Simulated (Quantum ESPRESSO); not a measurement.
Computed results, one entry a study. Some values are withheld and marked by numbers in brackets.

### Work function and surface energy of Ir(110) against thickness

The cell holds 8 atoms: 8 Ir. Cell: a = 3.840 Å, b = 2.715 Å, c = 24.504 Å, α = 90.0°, β = 90.0°, γ = 90.0°. It derives from Ir. Vacuum lies along c.

```
CELL_PARAMETERS angstrom
3.84000 0.00000 0.00000
0.00000 2.71529 0.00000
0.00000 0.00000 24.50352
ATOMIC_POSITIONS crystal
Ir 0.50000 0.50000 0.30608
Ir 0.00000 0.00000 0.36148
Ir 0.50000 0.50000 0.41689
Ir 0.00000 0.00000 0.47230
Ir 0.50000 0.50000 0.52770
Ir 0.00000 0.00000 0.58311
Ir 0.50000 0.50000 0.63852
Ir 0.00000 0.00000 0.69392
```

* method: plane-wave DFT, PBE, GBRV ultrasoft pseudopotentials (and 1 further level or step)
* program: Quantum ESPRESSO 7.5
* settings of one run: cutoff 40 Ry, smearing, Marzari-Vanderbilt smearing, smearing width 0.02 Ry, SCF threshold 1.00e-7, metal on, maxstep 100, builder fcc110, a 3.84, (3, 4, 5, 6, 7, 8) layers, vacuum 7.5, k 8, k2 12, gbrv-pbe-1.5 potentials, 8×12×1 k-mesh, assume isolated esm, esm bc bc1
* cost: 3 runs, 34 min in all on 4 MPI ranks of Arm Neoverse V2, shared host (the runs of this entry)
* notes: The slabs are cut from the bulk at the tabulated lattice constant and not relaxed; the surface energy comes from a straight line through the energies of all but the thinnest slab. Spin-orbit coupling is left out; depending on the atoms that carry the levels of interest, it can split and shift them by tenths of an eV to an eV or more.
* work function of the thickest slab, PBE, GBRV ultrasoft: [1]
* unrelaxed surface energy, PBE, GBRV ultrasoft: [2]
* work function of the thickest slab, LDA, GBRV ultrasoft: 5.37 eV
* unrelaxed surface energy, LDA, GBRV ultrasoft: 4.07 J/m²

**Question.** What are the withheld values?

[1] work function of the thickest slab, PBE, GBRV ultrasoft (Ir(110)): 5.00 eV. The thickest slab gives a work function of 5.00 eV and the series an unrelaxed surface energy of 3.23 J/m² (PBE, GBRV ultrasoft).
[2] unrelaxed surface energy, PBE, GBRV ultrasoft (Ir(110)): 3.23 J/m². The thickest slab gives a work function of 5.00 eV and the series an unrelaxed surface energy of 3.23 J/m² (PBE, GBRV ultrasoft).

[Logs are printed without paths, hosts, clocks, repeated set-up lines and the standing remarks that a program may print on its own settings, such as how far it seeks lower states.]

[Hosts, paths, dates, database ids (printed as entryN), source tags and the programs' standing remarks are cut or masked in the printed files.]

[Maps of the electrostatic potential energy from the unnamed code leave out the sawtooth potential of an applied field or a dipole correction, so their vacuum need not be flat; planar profiles and work functions include it.]
